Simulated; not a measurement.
Some values are withheld and marked by numbers in brackets.

```cif
data_bh2n
_symmetry_space_group_name_H-M 'P 1'
_symmetry_Int_Tables_number 1
_cell_length_a 2.5835
_cell_length_b 2.5835
_cell_length_c 20.7478
_cell_angle_alpha 90.000
_cell_angle_beta 90.000
_cell_angle_gamma 120.000
_cell_volume 119.93
loop_
_atom_site_label
_atom_site_type_symbol
_atom_site_fract_x
_atom_site_fract_y
_atom_site_fract_z
_atom_site_occupancy
H1 H 0.66667 0.33333 0.43378 1
N2 N 0.66667 0.33333 0.48362 1
B3 B 0.33333 0.66667 0.50850 1
H4 H 0.33333 0.66667 0.56622 1
_calc_subject 'H-BN-H chair monolayer in a perpendicular field'
_calc_method 'plane-wave DFT, PBE-D3(BJ), built-in PAW (and 9 further levels or steps)'
_calc_program 'unnamed code'
_calc_settings_of_one_run 'cutoff 420 eV, 18×18×1 k-mesh, smearing width 0.05 eV, 1 layers, stack H-BN-H chair monolayer, PAW set soft 2'
_calc_cost '17 runs, 3.5 min in all on 2 threads of AMD EPYC 7B13 (Zen 3), shared host (the runs of this entry)'
_calc_notes 'The program’s warnings: xc potential rough in thin density. Across the functionals the thickness runs from 3.29 to 3.51 Å; those runs use a coarser k-mesh, so they are to be compared with each other. Semilocal functionals give gaps that are too small, and excitons are not included.'
_calc_gap_without_field '2.85 eV'
_calc_ionisation_energy_upper_face '8.20 eV'
_calc_electron_affinity_upper_face '5.35 eV'
_calc_step_between_the_vacuum_levels '[1]'
_calc_equivalent_conductor_thickness_atoms_held '3.45 Å'
_calc_equivalent_conductor_thickness_lda '3.51 Å'
_calc_equivalent_conductor_thickness_pbe '3.44 Å'
_calc_equivalent_conductor_thickness_r2scan '3.37 Å'
_calc_equivalent_conductor_thickness_hse06 '3.29 Å'
```

**Question.** What are the withheld values?

[1] step between the vacuum levels (H-BN-H chair monolayer): 4.44 eV. The two faces differ: the vacuum level above lies 4.44 eV higher than the one below.

[Logs are printed without paths, hosts, clocks, repeated set-up lines and the standing remarks that a program may print on its own settings, such as how far it seeks lower states.]

[Hosts, paths, dates, database ids (printed as entryN), source tags and the programs' standing remarks are cut or masked in the printed files.]

[Maps of the electrostatic potential energy from the program leave out the sawtooth potential of an applied field or a dipole correction, so their vacuum need not be flat; planar profiles and work functions include it.]
